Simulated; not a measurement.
# Zr2COS MXene monolayer in a perpendicular field

Aim: how the Zr2COS MXene monolayer screens a field along its normal, and what the field does to its bands. A positive field points along +c.

Program: an electronic-structure code. Level of theory: plane-wave DFT, PBE-D3(BJ), built-in PAW, in the first sound run; inputs show where later runs differ. Results are calculated unless marked as measured.

Report form: the programs' logs are mostly left out.

### Step 1. The starting structure

The cell holds 5 atoms: 1 S, 2 Zr, 1 C and 1 O. Its edges and angles: a = 3.289 Å, b = 3.289 Å, c = 23.587 Å, α = 90.0°, β = 90.0°, γ = 120.0°. Vacuum lies along c.

### Step 2. Relaxation

The starting cell is a guess, so the in-plane lattice and the atoms are relaxed first, with the slab cut off from its images along the normal. The program lengthens the vector along the normal by itself, so c and the volume that it reports differ from the typed ones.

Input file input.yaml:

```yaml
crystal:
  lattice:
    - [3.289, 0.0, 0.0]
    - [-1.6445, 2.848357553, 0.0]
    - [0.0, 0.0, 23.5866226631]
  atoms:
    - { symbol: S, position: [0.3333333333, 0.6666666667, 0.3815722212] }
    - { symbol: Zr, position: [0.6666666667, 0.3333333333, 0.4584122808] }
    - { symbol: C, position: [0.0, 0.0, 0.5134329505] }
    - { symbol: Zr, position: [0.3333333333, 0.6666666667, 0.5684536201] }
    - { symbol: O, position: [0.6666666667, 0.3333333333, 0.6184277788] }
  periodic: [true, true, false]
kpoints:
  mp_grid: { grid: [12, 12, 1] }
hamiltonian:
  xc: pbe
  dispersion: d3bj
scf:
  occupations: { method: fermi_dirac, width: 0.05 }
  convergence: { dr2_threshold: 1.0e-09 }
relax:
  f_tol: 0.004
  max_steps: 90
  cell: {}
output:
  write_potential: true
  write_density: true
  volumetric_format: npy
```

Command:

```
> dft run input.yaml --threads 4 --pin off --max-ram 6144MiB --backend cpu --events-out ev --progress --plain --runs-dir out
```

Wall time 44 s (4 threads of Arm Neoverse V2, shared host); peak memory 0.68 GiB.

Relaxation path:

```csv
step,energy less that of the first step (eV),largest force component (eV/Å),volume (Å³)
1,0.0000,4.5854,327.64
2,-0.4659,2.7405,339.70
3,-0.5692,0.8819,352.36
4,-0.6597,0.1492,338.73
5,-0.6628,0.0563,342.53
6,-0.6629,0.0845,341.87
7,-0.6631,0.0047,342.11
8,-0.6632,0.0010,341.90
9*,-0.6694,0.0022,341.90
10,-0.6693,0.0003,342.20
11*,-0.6694,0.0003,342.20
```

Relaxation steps marked * repeat the geometry before them on a plane-wave basis chosen anew for their cell, so energy and pressure can jump there. Relaxation step 6 was tried and not accepted.

The run keeps the 6 symmetry operations that it works with, so distortions that break them were not tested.

```csv
cell as run,before,after,change
a (Å),3.289,3.361,+2.2 %
b (Å),3.289,3.361,+2.2 %
```

The atoms that moved most (Å, along periodic axes as changes of fractional coordinates times the final cell, across vacuum about the mean position):

```csv
atom,dx,dy,dz,length
O5,0.000,0.000,-0.198,0.198
S1,0.000,0.000,0.164,0.164
Zr4,0.000,0.000,0.090,0.090
Zr2,0.000,0.000,-0.044,0.044
C3,0.000,0.000,-0.012,0.012
```

The relaxed structure:

```xyz
5
Lattice="3.3613 0.0000 0.0000 -1.6806 2.9110 0.0000 0.0000 0.0000 34.9732" Properties=species:S:1:pos:R:3
S     0.0000    1.9406    9.1643
Zr    1.6806    0.9703   10.7680
C     0.0000    0.0000   12.0985
Zr    0.0000    1.9406   13.4980
O     1.6806    0.9703   14.3882
```

Numbers from this step:

| Property | Result |
| --- | --- |
| energy at zero smearing | -10095.3168 eV |

The lattice constant a goes from 3.289 to 3.361 Å.

### Step 3. Single point, field 0

A sawtooth potential applies the field, turning back in the middle of the vacuum. With the dipole correction the typed value is the field outside the slab. The induced dipole is small, so the SCF threshold is tight.

The cell differs from the one that the last finished run ended in (c 34.973 → 23.224 Å).

Input file input.yaml:

```yaml
crystal:
  lattice:
    - [3.361276807, 0.0, 0.0]
    - [-1.6806384035, 2.910951104, 0.0]
    - [0.0, 0.0, 23.2239042593]
  atoms:
    - { symbol: S, position: [0.3333333333, 0.6666666667, 0.3875317388] }
    - { symbol: Zr, position: [0.6666666667, 0.3333333333, 0.4565837297] }
    - { symbol: C, position: [0.0, 0.0, 0.5138745153] }
    - { symbol: Zr, position: [0.3333333333, 0.6666666667, 0.5741334605] }
    - { symbol: O, position: [0.6666666667, 0.3333333333, 0.6124682612] }
kpoints:
  mp_grid: { grid: [18, 18, 1] }
  band_path:
    path: [[0, 0, 0], [0.5, 0, 0], [0.33333333, 0.33333333, 0], [0, 0, 0]]
    npoints: 16
hamiltonian:
  xc: pbe
  dispersion: d3bj
scf:
  occupations: { method: fermi_dirac, width: 0.05 }
  convergence: { dr2_threshold: 1.0e-10 }
efield:
  axis: 3
  dipole_correction: true
  ramp_position: 0.97
  ramp_width: 0.06
  amplitude: 0
output:
  dos: { projected: true, e_range: [-6, 5] }
  bader: true
  write_potential: true
  write_density: true
  volumetric_format: npy
  elf: true
```

Elapsed: 18 s, on 4 threads; peak memory 0.63 GiB; 68 s of CPU time.

This step gave:

* energy at zero smearing: -10095.3177 eV
* work function, upper face: 4.681 eV
* work function, lower face: 6.114 eV
* dipole along the normal: 0.07750 e·Å
* step between the vacuum levels: -1.433 eV

Running mean over a fixed 2.8 Å (it still follows the layers) of the planar mean; the ramp of the sawtooth is left out. The electron's electrostatic potential energy less the Fermi level by z:

z (Å), electron's electrostatic potential energy less the Fermi level (eV) and a bar from the least value:
```
        3        6.1 ##############################
        4        6.1 ##############################
        5        6.1 ##############################
        6        6.1 ##############################
        7        5.4 #############################
        8        1.4 ######################
        9       -3.6 ############
       10       -9.1 ###
       11       -9.4 ##
       12       -9.6 ##
       13      -10.5 
       14       -8.0 #####
       15       -1.3 #################
       16        4.0 ##########################
       17        4.7 ###########################
       18        4.7 ###########################
       19        4.7 ###########################
       20        4.7 ###########################
```

The density of states has structure finer than the step of the table below, so its rows give means over 0.25 eV, whole bins alone (the curve runs from -6 to 1.99 eV). Peaks (eV: height): -5.370: 20.9, -4.730: 25.2, -3.550: 10.2, -3.220: 10.7, -2.640: 11.3, -2.530: 10.7, -2.440: 9.39.

The density of states by energy, zero at the Fermi level; means over each step:

```csv
energy (eV),density of states (states/eV a cell)
-5.75,0.991
-5.50,2.71
-5.25,5.62
-5.00,2.44
-4.75,6.92
-4.50,3.04
-4.25,3.28
-4.00,2.81
-3.75,2.50
-3.50,2.63
-3.25,4.87
-3.00,1.90
-2.75,4.04
-2.50,6.92
-2.25,5.10
-2.00,2.55
-1.75,1.99
-1.50,3.22
-1.25,3.37
-1.00,2.95
-0.75,1.66
-0.50,0.632
-0.25,0.352
0.00,0.499
0.25,0.957
0.50,1.08
0.75,1.31
1.00,1.85
1.25,1.38
1.50,0.985
1.75,1.66
```

Projected DOS per atom over height of the atomic layer and energy from the Fermi level. Layers: S Zr C Zr O from below.

Ten even steps from '_' (0.01 states/eV) to '@' (3.31 states/eV), each cell a mean:
```
__..__..__
______..__
__..__::__
__..__..__
__..______
__________
__________
::________
==__..____
++..::____
::__..____
----==..__
====**....
::....____
--::::____
--::..__..
....____--
........**
____..--@@
______::**
______--**
__________
```
Columns: height of the atomic layer (Å) from 9 to 14.2 (not evenly spaced); rows upwards: energy from the Fermi level (eV) from -5.96 to 1.96.

The electronic bands at the labelled points (eV, zero at the Fermi level):

```csv
point,band 17,band 18,band 19,band 20,band 21,band 22,band 23,band 24
Γ,-2.14,-1.12,0.19,0.19,1.29,1.29,1.51,2.79
halfway,-2.40,-2.15,-1.09,-0.82,0.47,2.48,2.65,2.98
M,-2.95,-2.38,-1.33,-0.79,-0.01,2.48,3.33,3.63
halfway,-2.75,-2.46,-2.13,-1.52,1.07,2.70,2.83,3.86
K,-3.10,-2.53,-2.22,-2.12,1.89,2.37,3.06,3.49
halfway,-2.47,-2.05,-1.77,-1.09,1.25,1.68,3.09,3.37
Γ,-2.14,-1.12,0.19,0.19,1.29,1.29,1.51,2.79
```

Valence density in the ca plane at fractional y = 0.333, with atoms of Zr and O within 0.2 Å of it. It is the smooth field of the valence electrons, not physical close to the nuclei.

Ten steps, logarithmic in the rise over the least value, from '0' (0.0 e/Å³) to '9' (6.5 e/Å³), each cell a mean:
```
00000000000000000122334566433323345431000000
00000000000000000012235888742222478852100000
00000000000000000011236888742223589973100000
00000000000000000011236888742223589863100000
00000000000000000112335777532222467642000000
00000000000000000123333444333333344321000000
00000000000000000234443323344444432110000000
00000000000000001234443322344444442100000000
00000000000000000133443333334334433210000000
```
Columns run along c (16.0 Å, from fractional 0.08 to 0.77 of the cell), rows up along a (3.4 Å). Atoms in or near the plane, at fractional coordinates: Zr at (0.46, 0.67), O at (0.61, 0.67).

ELF in the ca plane at fractional y = 0.333, with atoms of Zr and O within 0.2 Å of it. It is the smooth field of the valence electrons, not physical close to the nuclei.

Values, 5 rows by 16 columns, each cell a mean:
```
0.00 0.00 0.00 0.00 0.08 0.34 0.32 0.62 0.30 0.20 0.47 0.72 0.26 0.02 0.00 0.00
0.00 0.00 0.00 0.00 0.01 0.08 0.36 0.51 0.36 0.15 0.64 0.70 0.38 0.03 0.00 0.00
0.00 0.00 0.00 0.00 0.08 0.34 0.33 0.64 0.30 0.19 0.48 0.72 0.27 0.02 0.00 0.00
0.00 0.00 0.00 0.02 0.33 0.72 0.59 0.19 0.56 0.33 0.20 0.17 0.05 0.00 0.00 0.00
0.00 0.00 0.00 0.02 0.34 0.74 0.60 0.19 0.57 0.34 0.19 0.15 0.04 0.00 0.00 0.00
```
Columns run along c (16.0 Å, from fractional 0.14 to 0.83 of the cell), rows up along a (3.4 Å). Atoms in or near the plane, at fractional coordinates: Zr at (0.46, 0.67), O at (0.61, 0.67).

Electrostatic potential energy in the ca plane at fractional y = 0.333, with atoms of Zr and O within 0.2 Å of it. With pseudopotentials it is smooth inside the atoms' cores, unlike the true potential.

Values in eV, 5 rows by 16 columns, each cell a mean:
```
  6   6   6   6   6   4  -8 -33  -8   0  -7  -6   5   5   5   5
  6   6   6   6   6   4 -18 -45 -18   2 -20 -27   5   5   5   5
  6   6   6   6   6   4  -9 -34  -8   0  -7  -7   5   5   5   5
  6   6   6   6   5   0  -1  -3   0  -5 -10   1   5   5   5   5
  6   6   6   6   5   0  -1  -2   0  -5 -10   1   5   5   5   5
```
Columns run along c (16.0 Å, from fractional 0.14 to 0.83 of the cell; values clipped at the 3rd and 97th percentile), rows up along a (3.4 Å). Atoms in or near the plane, at fractional coordinates: Zr at (0.46, 0.67), O at (0.61, 0.67).

The work function of the upper face is 4.68 eV.

### Step 4. Single point, field 0.1 V/Å

input.yaml: that of step 3 with these lines changed.

```diff
@@ -27,6 +27,4 @@
   ramp_width: 0.06
-  amplitude: 0
+  amplitude: 0.1
 output:
-  dos: { projected: true, e_range: [-6, 5] }
-  bader: true
   write_potential: true
@@ -34,2 +32 @@
   volumetric_format: npy
-  elf: true
```

It took 9.8 s on 4 threads; peak memory 0.6 GiB; 38 s of CPU time.

The dipole is 0.113 e·Å, 0.0360 e·Å from its value without field.

### Step 5. Atoms held, field -0.1 V/Å

input.yaml: that of step 4 with these lines changed.

```diff
@@ -27,3 +27,3 @@
   ramp_width: 0.06
-  amplitude: 0.1
+  amplitude: -0.1
 output:
```

It took 9.6 s on 4 threads; peak memory 0.59 GiB.

The dipole is 0.0415 e·Å, -0.0360 e·Å from its value without field.

### Step 6. Atoms held, field 0.5 V/Å

input.yaml: that of step 5 with these lines changed.

```diff
@@ -27,3 +27,3 @@
   ramp_width: 0.06
-  amplitude: -0.1
+  amplitude: 0.5
 output:
```

It took 10 s on 4 threads; peak memory 0.6 GiB.

The dipole is 0.257 e·Å, 0.180 e·Å from its value without field.

### Step 7. Atoms held, field -0.3 V/Å

input.yaml: that of step 6 with these lines changed.

```diff
@@ -27,4 +27,6 @@
   ramp_width: 0.06
-  amplitude: 0.5
+  amplitude: -0.3
 output:
+  dos: { projected: true, e_range: [-6, 5] }
+  bader: true
   write_potential: true
@@ -32 +34,2 @@
   volumetric_format: npy
+  elf: true
```

Elapsed: 19 s, on 4 threads; peak memory 0.61 GiB.

The dipole is -0.0305 e·Å, -0.108 e·Å from its value without field.

### Step 8. Response, atoms held

This step: plane-wave DFT, PBE-D3(BJ), built-in PAW; response to a field along the normal, atoms held.

The dipoles give the slope, and the difference of two potentials shows where the field is screened.

This step gave:

```
equivalent conductor thickness p/(ε₀AE) : 6.652 Å
distance between the outer atoms        : 5.224 Å
```

Dipole of the cell against applied field:

```csv
applied field (V/Å),dipole of the cell (e·Å)
-0.300,-0.0305
-0.100,0.0415
0.000,0.0775
0.100,0.113
0.500,0.257
```

Local field over the applied field, running mean. From the potentials at -0.1 and 0.1 V/Å; running mean over 2.5 Å. Local field over applied field against z:

```csv
z (Å),local field over applied field
4.06,1.000
4.50,0.999
4.94,0.998
5.23,0.996
5.66,0.990
6.10,0.973
6.53,0.932
6.97,0.849
7.26,0.766
7.69,0.615
8.13,0.456
8.56,0.298
9.00,0.165
9.43,0.0810
9.73,0.0547
10.16,0.0406
10.60,0.0371
11.03,0.0399
11.47,0.0431
11.76,0.0448
12.19,0.0479
12.63,0.0556
13.06,0.0832
13.50,0.138
13.79,0.197
14.22,0.313
14.66,0.451
15.10,0.600
15.53,0.739
15.97,0.856
16.26,0.913
16.69,0.964
17.13,0.986
17.56,0.995
18.00,0.998
18.29,0.999
18.72,1.000
19.16,1.000
```

Electrons, planar mean, per unit field. Table of induced electron density by z:

```csv
z (Å),induced electron density (e/Å³ per V/Å)
4.5,2.3e-6
5.0,8.4e-6
5.5,2.9e-5
6.0,9.6e-5
6.5,3.0e-4
7.0,8.6e-4
7.5,0.00217
8.0,0.00380
8.5,0.00268
9.0,6.5e-4
9.5,6.0e-4
10.0,-6.8e-4
10.5,-3.6e-4
11.0,3.3e-4
11.5,1.4e-4
12.0,3.3e-4
12.5,-5.7e-4
13.0,-3.9e-4
13.5,5.5e-5
14.0,-0.00181
14.5,-0.00193
15.0,-0.00336
15.5,-0.00186
16.0,-7.3e-4
16.5,-2.5e-4
17.0,-7.9e-5
17.5,-2.4e-5
18.0,-6.9e-6
18.5,-2.0e-6
19.0,-5.9e-7
```

By hand: between -0.1 and 0.1 V/Å the dipole changes by 0.07194 e·Å, a slope of 0.3597 e·Å²/V. A perfect conductor of thickness t has p = ε₀AEt, so t = 180.95 × 0.3597 / 9.785 = 6.65 Å (e/ε₀ = 180.95 V·Å, A in Å²).

The induced dipole is that of a conductor 6.65 Å thick.

### Step 9. With spin-orbit coupling, k-mesh 12×12×1

This step: plane-wave DFT, PBE, fully relativistic PAW with spin-orbit coupling.

Heavy atoms split their bands by spin-orbit coupling, so this run uses fully relativistic files and two-component states.

input.yaml: that of step 7 with these lines changed.

```diff
@@ -12,3 +12,3 @@
 kpoints:
-  mp_grid: { grid: [18, 18, 1] }
+  mp_grid: { grid: [12, 12, 1] }
   band_path:
@@ -18,6 +18,9 @@
   xc: pbe
-  dispersion: d3bj
+  pseudopotentials: { kind: paw_fr }
+magnetization:
+  noncollinear: true
+  spin_orbit: true
 scf:
   occupations: { method: fermi_dirac, width: 0.05 }
-  convergence: { dr2_threshold: 1.0e-10 }
+  convergence: { dr2_threshold: 1.0e-09 }
 efield:
@@ -27,6 +30,4 @@
   ramp_width: 0.06
-  amplitude: -0.3
+  amplitude: 0
 output:
-  dos: { projected: true, e_range: [-6, 5] }
-  bader: true
   write_potential: true
@@ -34,2 +35 @@
   volumetric_format: npy
-  elf: true
```

The job ended after 38 s (4 threads; peak memory 1.4 GiB; 2.5 min of CPU time).

This step gave:

* energy at zero smearing: -10095.7306 eV
* work function, upper face: 4.708 eV
* work function, lower face: 6.143 eV
* dipole along the normal: 0.07762 e·Å
* step between the vacuum levels: -1.435 eV

The electronic bands at the labelled points (eV, zero at the Fermi level):

```csv
point,band 37,band 38,band 39,band 40,band 41,band 42,band 43,band 44
Γ,0.19,0.19,0.25,0.25,1.31,1.31,1.31,1.31
halfway,-1.08,-1.05,-0.79,-0.78,0.49,0.51,2.51,2.51
M,-1.30,-1.30,-0.75,-0.75,0.02,0.02,2.51,2.51
halfway,-2.11,-2.09,-1.51,-1.47,1.10,1.10,2.72,2.73
K,-2.21,-2.18,-2.10,-2.07,1.90,1.93,2.40,2.40
halfway,-1.75,-1.74,-1.09,-1.04,1.27,1.29,1.70,1.72
Γ,0.19,0.19,0.25,0.25,1.31,1.31,1.31,1.31
```

The work function of the upper face is 4.71 eV.

### Step 10. With spin-orbit coupling, k-mesh 12×12×1, field 0.2 V/Å

The same in a field along the normal.

input.yaml: that of step 9 with these lines changed.

```diff
@@ -13,5 +13,3 @@
   mp_grid: { grid: [12, 12, 1] }
-  band_path:
-    path: [[0, 0, 0], [0.5, 0, 0], [0.33333333, 0.33333333, 0], [0, 0, 0]]
-    npoints: 16
+  band_path: { path: [[0, 0, 0], [0.12, 0, 0]], npoints: 24 }
 hamiltonian:
@@ -30,3 +28,3 @@
   ramp_width: 0.06
-  amplitude: 0
+  amplitude: 0.2
 output:
```

Run time: 32 s. Hardware: 4 threads; peak memory 1.4 GiB; 2.1 min of CPU time.

This step gave:

```
energy at zero smearing : -10095.7534 eV
dipole along the normal : 0.1495 e·Å
```

The dipole is 0.150 e·Å.

### Step 11. Spin splitting near the zone centre

This step: plane-wave DFT, PBE, fully relativistic PAW with spin-orbit coupling; spin splitting near the zone centre.

Levels that meet at the zone centre are followed outwards; a split that grows in proportion to k gives the Rashba parameter as ΔE/2k.

This step gave:

```yaml
largest_split_over_2k_that_stays_linear_in_k: 0.3181 eV Å
```

Groups of levels that meet at the zone centre and whose split, tested at two k, grows in proportion to k or stays under 1 meV; groups that fail this test are left out. Spin splitting, by row:

```csv
level at the first point (eV from the Fermi level),states,split at k = 0.032 1/A (eV),split over 2k (eV Å)
1.32,2,5.00e-4,0
1.54,2,0.0206,0.3181
```

### Step 12. The same run with other settings

This step: plane-wave DFT, PBE-D3(BJ), built-in PAW.

A run with a changed input: it repeats the earlier run at 0.1 V/Å with efield.amplitude from 0.1 to -0.05 and efield.dipole_correction from true to false.

input.yaml, the sections that differ from step 10:

```yaml
kpoints:
  mp_grid: { grid: [18, 18, 1] }
  band_path:
    path: [[0, 0, 0], [0.5, 0, 0], [0.33333333, 0.33333333, 0], [0, 0, 0]]
    npoints: 16
hamiltonian:
  xc: pbe
  dispersion: d3bj
scf:
  occupations: { method: fermi_dirac, width: 0.05 }
  convergence: { dr2_threshold: 1.0e-10 }
efield:
  axis: 3
  dipole_correction: false
  ramp_position: 0.97
  ramp_width: 0.06
  amplitude: -0.05
# crystal, output: as in step 10
# magnetization: removed
```

The job ended after 7.9 s (4 threads; peak memory 0.61 GiB; 31 s of CPU time).

```csv
quantity,this run,earlier run,difference
dipole along the normal (e·Å),0.08340,0.1135,-0.030
```

The applied field differs, and the slope found earlier predicts a dipole of 0.0595 e·Å; this run gives 0.0834 e·Å, 0.024 e·Å more.

With the dipole correction off, the periodic images add a field of their own to the typed one.

These numbers are not those of the isolated slab.

### Step 13. Varying the input

Another changed input: it repeats the earlier run at 0.1 V/Å with efield.dipole_correction from true to false.

input.yaml: that of step 12 with these lines changed.

```diff
@@ -27,3 +27,3 @@
   ramp_width: 0.06
-  amplitude: -0.05
+  amplitude: 0.1
 output:
```

The job ended after 8 s (4 threads; peak memory 0.61 GiB).

```csv
quantity,this run,earlier run,difference
dipole along the normal (e·Å),0.1590,0.1135,0.046
```

With the dipole correction off, the periodic images add a field of their own to the typed one.

It moves by +0.0455 e·Å.

These numbers are not those of the isolated slab.

### Step 14. Summary of results

```json
{
  "gap without field": "none",
  "work function, upper face": "4.68 eV",
  "step between the vacuum levels": "-1.43 eV",
  "equivalent conductor thickness, atoms held": "6.65 Å",
  "largest split over 2k that stays linear in k at 0.2 V/Å": "0.318 eV Å"
}
```

What this shows: The induced dipole equals that of a perfect conductor 6.65 Å thick, while the outer atoms lie 5.22 Å apart. The two faces differ: the vacuum level above lies 1.43 eV lower than the one below. There is no gap over 0.03 eV, with or without the field. The main runs have no spin polarisation; a magnetic state could lie lower and would change these results. The field series itself is without spin-orbit coupling. The MXene's terminations sit over the metal atoms of its far layer; the site over carbon or nitrogen, which some compounds prefer, was not run.

[Logs are printed without paths, hosts, clocks, repeated set-up lines and the standing remarks that a program may print on its own settings, such as how far it seeks lower states.]

[Hosts, paths, dates, database ids (printed as entryN), source tags and the programs' standing remarks are cut or masked in the printed files.]

[Maps of the electrostatic potential energy from the program leave out the sawtooth potential of an applied field or a dipole correction, so their vacuum need not be flat; planar profiles and work functions include it.]

[The density of states shown here was stored with 400 of the rows of the run's finer table, so its peaks can read low, often by over a quarter, or be missed, and its means over a window can be off by a tenth or more.]
